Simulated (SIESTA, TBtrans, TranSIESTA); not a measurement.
# 5 atomic layers of ZnSe(001), Se-terminated, between Al(100) leads: electron transport, part 2 of 2

Which level of theory is enough for the transmission of 5 atomic layers of ZnSe(001), Se-terminated, between Al(100) leads? The current runs along the third cell vector; the first and last atoms are layers of the leads.

SIESTA 5.4.2, TranSIESTA 5.4.2 and TBtrans 5.4.2; PBE, numerical atomic orbitals (DZP), PseudoDojo norm-conserving files converted to PSML; other levels are named step by step (the session's first sound run).

So far, conductance (G₀): step 4 (T(E) at 0 V, case PBE, DZP) 0.206; step 6 (case basis SZ) 0.0512; step 8 (case basis DZ) 0.209; step 10 (case energy shift 0.02 Ry) 0.206.

## 12. Transmission at zero bias, case basis TZP

This step: PBE, numerical atomic orbitals (TZP), PseudoDojo norm-conserving files converted to PSML; open system by non-equilibrium Green functions (TBtrans 5.4.2).

Contents of TBT.fdf:

```
TS.Voltage 0 eV
%block TBT.k
  12 0 0 0.0
  0 12 0 0.0
  0 0 1 0.0
%endblock TBT.k
%block TBT.Contour.line
  from -1.02 eV to 1.02 eV
  delta 0.04 eV
  method mid-rule
%endblock TBT.Contour.line
TBT.T.Bulk true
TBT.DOS.Gf true
TBT.T.Eig 0
TBT.Elecs.Eta 0.0001 eV
%include DEV.fdf
```

On the command line:

```console
> OMP_NUM_THREADS=1 mpirun -n 4 tbtrans TBT.fdf > tzp.tbt0.out
```

Run time: 4.9 min. Hardware: 4 MPI ranks of Arm Neoverse V1, shared host; peak memory 0.31 GiB.

One spin. Transmission against energy, zero at the Fermi level:

```csv
energy (eV),transmission
-1.000,0.106
-0.960,0.106
-0.880,0.105
-0.840,0.105
-0.800,0.106
-0.720,0.106
-0.680,0.109
-0.640,0.115
-0.560,0.110
-0.520,0.114
-0.440,0.121
-0.400,0.123
-0.360,0.129
-0.280,0.177
-0.240,0.174
-0.200,0.181
-0.120,0.199
-0.080,0.201
-0.040,0.233
0.000,0.213
0.040,0.214
0.080,0.239
0.120,0.261
0.200,0.262
0.240,0.268
0.280,0.267
0.360,0.312
0.400,0.316
0.440,0.367
0.520,0.380
0.560,0.366
0.640,0.379
0.680,0.395
0.720,0.413
0.800,0.452
0.840,0.468
0.880,0.480
0.960,0.523
1.000,0.538
```

The conductance is 0.220 G0, 6.6 % over that of the case PBE, DZP. Per area that is a resistance of 0.00960 Ω µm², or 8.95 fΩ m² once the contact resistance of the lead's 3.255 channels (thermal mean) is taken off.

## 13. The ladder of levels

This step: transmission of one junction over levels of basis, functional and code, with cost (SIESTA post-processed).

The levels are set side by side. They share one geometry, unless a row names other leads, so they differ by the settings that each row names.

Times from shared hosts. Ladder, by row:

```csv
level,program,"T at E_F, sum over listed spins",conductance (G0),r.m.s. of T(E) from the first row,"core-minutes, all zero-bias steps"
"PBE, DZP",TBtrans,0.1903,0.2059,0,49.54
basis SZ,TBtrans,0.05066,0.0512,0.2239,4.08
basis DZ,TBtrans,0.2125,0.2086,0.05565,15.33
energy shift 0.02 Ry,TBtrans,0.1921,0.2064,0.01698,31.71
basis TZP,TBtrans,0.2131,0.2195,0.01354,102.7
```

1e-10 stands for smaller values and for energies where a level's lead has no channel. Table of transmission by energy, zero at the Fermi level:

```csv
energy (eV),"PBE, DZP",basis SZ,basis DZ,energy shift 0.02 Ry,basis TZP
-1.000,0.104,0.0352,0.119,0.101,0.106
-0.920,0.105,0.0350,0.125,0.100,0.109
-0.840,0.101,0.0355,0.116,0.0972,0.105
-0.760,0.102,0.0334,0.113,0.0998,0.106
-0.680,0.106,0.0330,0.134,0.103,0.109
-0.600,0.107,0.0320,0.120,0.105,0.112
-0.520,0.111,0.0391,0.118,0.110,0.114
-0.440,0.117,0.0343,0.121,0.115,0.121
-0.360,0.125,0.0336,0.128,0.122,0.129
-0.280,0.162,0.0430,0.168,0.172,0.177
-0.200,0.172,0.0612,0.182,0.172,0.181
-0.120,0.185,0.0511,0.223,0.189,0.199
-0.040,0.225,0.0507,0.220,0.223,0.233
0.000,0.190,0.0507,0.212,0.192,0.213
0.040,0.200,0.0513,0.200,0.201,0.214
0.080,0.256,0.0535,0.180,0.252,0.239
0.120,0.243,0.0567,0.179,0.242,0.261
0.200,0.248,0.0657,0.232,0.251,0.262
0.280,0.245,0.0591,0.251,0.235,0.267
0.360,0.295,0.0529,0.236,0.278,0.312
0.440,0.349,0.0548,0.260,0.336,0.367
0.520,0.373,0.0579,0.315,0.345,0.380
0.600,0.357,0.0626,0.282,0.345,0.366
0.680,0.380,0.0636,0.296,0.359,0.395
0.760,0.402,0.0604,0.333,0.396,0.439
0.840,0.446,0.0589,0.337,0.400,0.468
0.920,0.482,0.0593,0.357,0.441,0.504
1.000,0.520,0.0619,0.389,0.505,0.538
```

## 14. The electrode run with other settings

This step: PBE, numerical atomic orbitals (DZP), PseudoDojo norm-conserving files converted to PSML; periodic bulk run (SIESTA 5.4.2).

System of this step: principal layer of the lead. The cell holds 8 atoms: 8 Al. Its edges and angles: a = 4.040 Å, b = 4.040 Å, c = 8.080 Å, α = 90.0°, β = 90.0°, γ = 90.0°. The structure's axis is c.

Contents of ELEC.fdf:

```
SystemLabel ELEC
NumberOfAtoms 8
NumberOfSpecies 3
%block ChemicalSpeciesLabel
  1 13 Al
  2 34 Se
  3 30 Zn
%endblock ChemicalSpeciesLabel
LatticeConstant 1.0 Ang
%block LatticeVectors
  4.040000 0.000000 0.000000
  0.000000 4.040000 0.000000
  0.000000 0.000000 8.080000
%endblock LatticeVectors
AtomicCoordinatesFormat Ang
%block AtomicCoordinatesAndAtomicSpecies
  0.000000 0.000000 1.010000 1
  2.020000 2.020000 1.010000 1
  2.020000 0.000000 3.030000 1
  0.000000 2.020000 3.030000 1
  0.000000 0.000000 5.050000 1
  2.020000 2.020000 5.050000 1
  2.020000 0.000000 7.070000 1
  0.000000 2.020000 7.070000 1
%endblock AtomicCoordinatesAndAtomicSpecies
XC.Functional GGA
XC.Authors PBE
PAO.BasisSize DZP
PAO.EnergyShift 0.01 Ry
PAO.SplitNorm 0.15
Mesh.Cutoff 100 Ry
ElectronicTemperature 300 K
Spin non-polarized
MaxSCFIterations 200
SCF.MustConverge true
SCF.DM.Tolerance 0.0001
SCF.H.Tolerance 0.001 eV
SCF.Mixer.Method Pulay
SCF.Mixer.Weight 0.05
SCF.Mixer.History 10
WriteMullikenPop 1
%block kgrid.MonkhorstPack
  6 0 0 0.0
  0 6 0 0.0
  0 0 12 0.0
%endblock kgrid.MonkhorstPack
Diag.ParallelOverK true
TS.HS.Save true
TS.DE.Save true
```

On the command line:

```console
> OMP_NUM_THREADS=1 mpirun -n 4 siesta ELEC.fdf > dzp.v0.lead.out
```

Elapsed: 12 s, on 4 MPI ranks; peak memory 0.8 GiB.

The run finished with changed settings (mesh = 100 and kpar = [6, 6]); it serves as a test.

## 15. The junction at zero bias

This step: PBE, numerical atomic orbitals (DZP), PseudoDojo norm-conserving files converted to PSML; open system by non-equilibrium Green functions (TranSIESTA 5.4.2).

System of this step: 5 atomic layers of ZnSe(001), Se-terminated, between Al(100) leads. The cell holds 31 atoms: 26 Al, 3 Se and 2 Zn. Its edges and angles: a = 4.040 Å, b = 4.040 Å, c = 32.916 Å, α = 90.0°, β = 90.0°, γ = 90.0°. Regions: left electrode layer, 8 atoms (8 Al); scattering region, 15 atoms (10 Al, 3 Se and 2 Zn); right electrode layer, 8 atoms (8 Al). The structure's axis is c.

 The transverse mesh named in this case acts in the transmission step alone.

Contents of DEV.fdf:

```
SystemLabel DEV
NumberOfAtoms 31
NumberOfSpecies 3
%block ChemicalSpeciesLabel
  1 13 Al
  2 34 Se
  3 30 Zn
%endblock ChemicalSpeciesLabel
LatticeConstant 1.0 Ang
%block LatticeVectors
  4.040000 0.000000 0.000000
  0.000000 4.040000 0.000000
  0.000000 0.000000 32.915757
%endblock LatticeVectors
AtomicCoordinatesFormat Ang
%block AtomicCoordinatesAndAtomicSpecies
  0.000000 0.000000 1.010000 1
  2.020000 2.020000 1.010000 1
  2.020000 0.000000 3.030000 1
  0.000000 2.020000 3.030000 1
  0.000000 0.000000 5.050000 1
  2.020000 2.020000 5.050000 1
  2.020000 0.000000 7.070000 1
  0.000000 2.020000 7.070000 1
  0.000000 0.000000 9.090000 1
  2.020000 2.020000 9.090000 1
  2.020000 0.000000 11.110000 1
  0.000000 2.020000 11.110000 1
  0.000000 0.000000 12.565919 2
  2.020000 0.000000 14.006899 3
  2.020000 2.020000 15.447879 2
  0.000000 2.020000 16.888859 3
  0.000000 0.000000 18.329838 2
  2.020000 0.000000 19.785757 1
  0.000000 2.020000 19.785757 1
  0.000000 0.000000 21.805757 1
  2.020000 2.020000 21.805757 1
  2.020000 0.000000 23.825757 1
  0.000000 2.020000 23.825757 1
  0.000000 0.000000 25.845757 1
  2.020000 2.020000 25.845757 1
  2.020000 0.000000 27.865757 1
  0.000000 2.020000 27.865757 1
  0.000000 0.000000 29.885757 1
  2.020000 2.020000 29.885757 1
  2.020000 0.000000 31.905757 1
  0.000000 2.020000 31.905757 1
%endblock AtomicCoordinatesAndAtomicSpecies
XC.Functional GGA
XC.Authors PBE
PAO.BasisSize DZP
PAO.EnergyShift 0.01 Ry
PAO.SplitNorm 0.15
Mesh.Cutoff 100 Ry
ElectronicTemperature 300 K
Spin non-polarized
MaxSCFIterations 200
SCF.MustConverge true
SCF.DM.Tolerance 0.002
SCF.H.Tolerance 0.03 eV
TS.SCF.DM.Tolerance 0.0001
TS.SCF.H.Tolerance 2.205e-04 Ry
SCF.Mixer.Method Pulay
SCF.Mixer.Weight 0.05
SCF.Mixer.History 10
WriteMullikenPop 1
%block kgrid.MonkhorstPack
  6 0 0 0.0
  0 6 0 0.0
  0 0 2 0.0
%endblock kgrid.MonkhorstPack
%block TS.Elecs
  Left
  Right
%endblock TS.Elecs
%block TS.Elec.Left
  HS ELEC.TSHS
  DM-init bulk
  chemical-potential Left
  semi-inf-direction -A3
  electrode-position 1
  bulk true
  Eta 0.0001 eV
  Out-of-core true
  tbt.Out-of-core false
%endblock TS.Elec.Left
%block TS.Elec.Right
  HS ELEC.TSHS
  DM-init bulk
  chemical-potential Right
  semi-inf-direction +A3
  electrode-position end -1
  bulk true
  Eta 0.0001 eV
  Out-of-core true
  tbt.Out-of-core false
%endblock TS.Elec.Right
%block TS.ChemPots
  Left
  Right
%endblock TS.ChemPots
%block TS.ChemPot.Left
  mu V/2
  contour.eq
    begin
      C-Left
      T-Left
    end
%endblock TS.ChemPot.Left
%block TS.Contour.C-Left
  part circle
  from -150.0 eV + V/2 to -10 kT + V/2
  points 40
  method g-legendre
%endblock TS.Contour.C-Left
%block TS.Contour.T-Left
  part tail
  from prev to inf
  points 10
  method g-fermi
%endblock TS.Contour.T-Left
%block TS.ChemPot.Right
  mu -V/2
  contour.eq
    begin
      C-Right
      T-Right
    end
%endblock TS.ChemPot.Right
%block TS.Contour.C-Right
  part circle
  from -150.0 eV - V/2 to -10 kT - V/2
  points 40
  method g-legendre
%endblock TS.Contour.C-Right
%block TS.Contour.T-Right
  part tail
  from prev to inf
  points 10
  method g-fermi
%endblock TS.Contour.T-Right
TS.Elecs.Neglect.Principal true
TS.Contours.Eq.Pole 2.5 eV
%block TS.Contours.nEq
  neq
%endblock TS.Contours.nEq
%block TS.Contour.nEq.neq
  part line
  from -|V|/2 - 5 kT to |V|/2 + 5 kT
  delta 0.02 eV
  method mid-rule
%endblock TS.Contour.nEq.neq
Diag.ParallelOverK true
SaveElectrostaticPotential true
DM.UseSaveDM true
SolutionMethod transiesta
TS.Voltage 0 eV
TS.SCF.dQ.Converge false
TS.Contours.nEq.Eta 0.005 eV
```

On the command line:

```console
> OMP_NUM_THREADS=1 mpirun -n 4 siesta DEV.fdf > dzp.v0.scf0.out
```

Elapsed: 6.9 min, on 4 MPI ranks; peak memory 1.3 GiB.

The run finished with changed settings (mesh = 100 and kpar = [6, 6]); it serves as a test.

Side by side:

```csv
quantity,this run,sound run,difference
excess charge of the open region (e),0.00265,0.00276,-1.1e-4
```

## 16. T(E) at 0 V

This step: PBE, numerical atomic orbitals (DZP), PseudoDojo norm-conserving files converted to PSML; open system by non-equilibrium Green functions (TBtrans 5.4.2).

Changes to TBT.fdf since step 12:

```diff
@@ -2,4 +2,4 @@
 %block TBT.k
-  12 0 0 0.0
-  0 12 0 0.0
+  6 0 0 0.0
+  0 6 0 0.0
   0 0 1 0.0
```

On the command line:

```console
> OMP_NUM_THREADS=1 mpirun -n 4 tbtrans TBT.fdf > dzp.v0.tbt0.out
```

It took 40 s on 4 MPI ranks; peak memory 0.25 GiB.

The run finished with changed settings (mesh = 100 and kpar = [6, 6]); it serves as a test.

The two runs compared:

```csv
quantity,this run,sound run,difference
transmission at the Fermi level,0.27405,0.19031,0.0837
open channels of the lead,3.4713,3.1727,0.299
conductance (G₀),0.27426,0.20585,0.0684
conductance per area (S/m²),1.302e14,9.772e13,3.2e13
```

The two runs differ clearly in the transmission at the Fermi level: 0.274 against 0.190.

## 17. What came out

```yaml
conductance_pbe_dzp: 0.206 G₀
conductance_basis_sz: 0.0512 G₀
conductance_basis_dz: 0.209 G₀
conductance_energy_shift_0p02_ry: 0.206 G₀
conductance_basis_tzp: 0.220 G₀
```

What this shows: The conductance is 0.206 G0 by PBE, DZP and spans 0.0512 (basis SZ) to 0.220 G0 (basis TZP) over the 5 levels of the ladder counted here; side tests aren't counted. So the choice decides the result. In the case PBE, DZP the junction passes 6.4 % of what the lead's channels allow. Among rungs that give a conductance the cost spans 4.1 to 103 core-minutes on shared hosts, where costs within about 30 % count as alike and the number of cycles enters too; among the ladder's rungs the cheapest within 10 % of the conductance by PBE, DZP is basis DZ, a match at the Fermi level that need not hold over the whole curve. The geometry stands as built, unrelaxed; at zero bias the first case bears forces up to 3.0 eV/Å on atoms away from the electrode layers. In the case PBE, DZP T(E) doesn't run one way near the Fermi level; it lies from 0.19 to 0.26 within 0.08 eV. The transverse mesh and the energy step were not refined, so the conductance is not shown to be converged. TranSIESTA warns that the electrodes have fewer than the 20 k-points along the current that it recommends. The barrier is strained to the lead's lattice, with one termination and registry; semilocal functionals give it too small a gap. Of the session's 19 records, 4 are not shown: repeated electrode runs and relaxations, cycles of the same form as earlier ones, some side tests of settings, or summaries that rest on unsound runs.

[Logs are printed without paths, hosts, clocks, repeated set-up lines and the standing remarks that a program may print on its own settings, such as how far it seeks lower states.]

[Hosts, paths, dates, database ids (printed as entryN), source tags and the programs' standing remarks are cut or masked in the printed files.]
